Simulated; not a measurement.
## CePbS3 (model cell, started as cubic perovskite with Ce in the octahedra), mode at Γ of 43.9i cm⁻¹, pattern of space group no. 46: energy from the parent against largest atomic shift, fitted and tested on a withheld row

System: CePbS3 (model cell, started as cubic perovskite with Ce in the octahedra), mode at Γ of 43.9i cm⁻¹, pattern of space group no. 46, 2 Pb, 2 Ce and 6 S in the cell. Cell as run: a = 7.132, b = 7.132, c = 7.132 Å, angles 119.3, 91.2, 119.3°, 10 atoms. From the study “What CePbS3 in Imma, a phase reached by a soft mode distorts into”.

Method: DFT LDA, scalar-relativistic, plane waves, PAW; PAW set soft_1. Settings shared by all rows: cutoff 420 eV, 6×6×6 k-mesh. Each path keeps the symmetry of its pattern, so a lower phase may lie along a pattern not tried. The 4f shell is treated without a U, so valence and screening may be off. Spin-orbit coupling is left out, which can matter for the heavy elements here. The starting cell was built on a prototype and not taken from a measurement, so the phase need not exist.

Computed values, one withheld:

```tsv
largest atomic shift (Å)	energy from the parent (meV/atom)
0	0.000
0.04	-0.077
0.08	-0.304
0.14	?
0.22	-2.153
0.32	-4.148
0.45	-6.659
0.6	-7.306
```

**Question.** Choose a law, fit it, and give the withheld energy from the parent (largest atomic shift = 0.14 Å).

**Law.** Measured from the parent, where it is zero, the energy is expanded in even powers of the amplitude, as for a mode whose two signs are alike. In symbols, E = c2 u² + c4 u⁴ + c6 u⁶, with energy from the parent in meV/atom.

**Fit.** Least squares on 6 rows gives c2 = -47.992, c4 = 71.6058 and c6 = 14.8109.

```tsv
largest atomic shift (Å)	computed	fit	computed − fit
0.04	-0.077	-0.0766	-0.0004
0.08	-0.304	-0.3042	0.0002
0.22	-2.153	-2.1534	0.0004
0.32	-4.148	-4.1476	-0.0004
0.45	-6.659	-6.6591	0.0001
0.6	-7.306	-7.3060	0.0000
```

The quadratic term is negative, so the parent is unstable along this mode; the fit's minimum lies at u = 0.553 Å, 7.56 meV/atom down.

**Prediction.** At largest atomic shift = 0.14 Å the law predicts -0.9130 meV/atom. The computed value is -0.913 meV/atom, within one unit of its last digit of the prediction. The row lies between fitted rows, so this is an interpolation. The miss is of the size of the rounding of the printed values.

Wall times in the study that this comes from, which may hold more runs than are used here (LDA, CePbS3, cutoff 420 eV), all on 4 threads of Arm Neoverse V1, shared host:

| run | atoms | charge | k-mesh | q-mesh | runs | wall time |
| --- | --- | --- | --- | --- | --- | --- |
| SCF | 5 | 0 | 4×4×4 | – | 1 | 1.3 s |
| cell relaxation | 5 | 0 | 6×6×6 | – | 3 | 3.5 to 8.8 s each |
| SCF | 5 | 0 | 6×6×6 | – | 1 | 2 s |
| DFPT phonons | 5 | 0 | 6×6×6 | – | 1 | 70 s |
| cell relaxation | 5 | 0 | 8×8×8 | – | 1 | 7.1 s |
| DFPT phonons | 5 | 0 | 8×8×8 | – | 1 | 2.2 min |
| DFPT phonons | 5 | 0 | 8×8×8 | 2×2×2 | 1 | 4.3 min |
| SCF | 10 | 0 | 6×6×6 | – | 41 | 6.4 to 42 s each |
| cell relaxation | 10 | 0 | 6×6×6 | – | 7 | 25 s to 2.6 min each |
| cell relaxation | 10 | 0 | 4×4×6 | – | 1 | 21 s |
| DFPT phonons | 10 | 0 | 4×4×6 | – | 1 | 6.4 min |
| DFPT phonons | 10 | 0 | 6×6×6 | – | 3 | 12 to 20 min each |
| SCF | 10 | +1 | 6×6×6 | – | 1 | 27 s |

[Logs are printed without paths, hosts, clocks, repeated set-up lines and the standing remarks that a program may print on its own settings, such as how far it seeks lower states.]

[Hosts, paths, dates, database ids (printed as entryN), source tags and the programs' standing remarks are cut or masked in the printed files.]
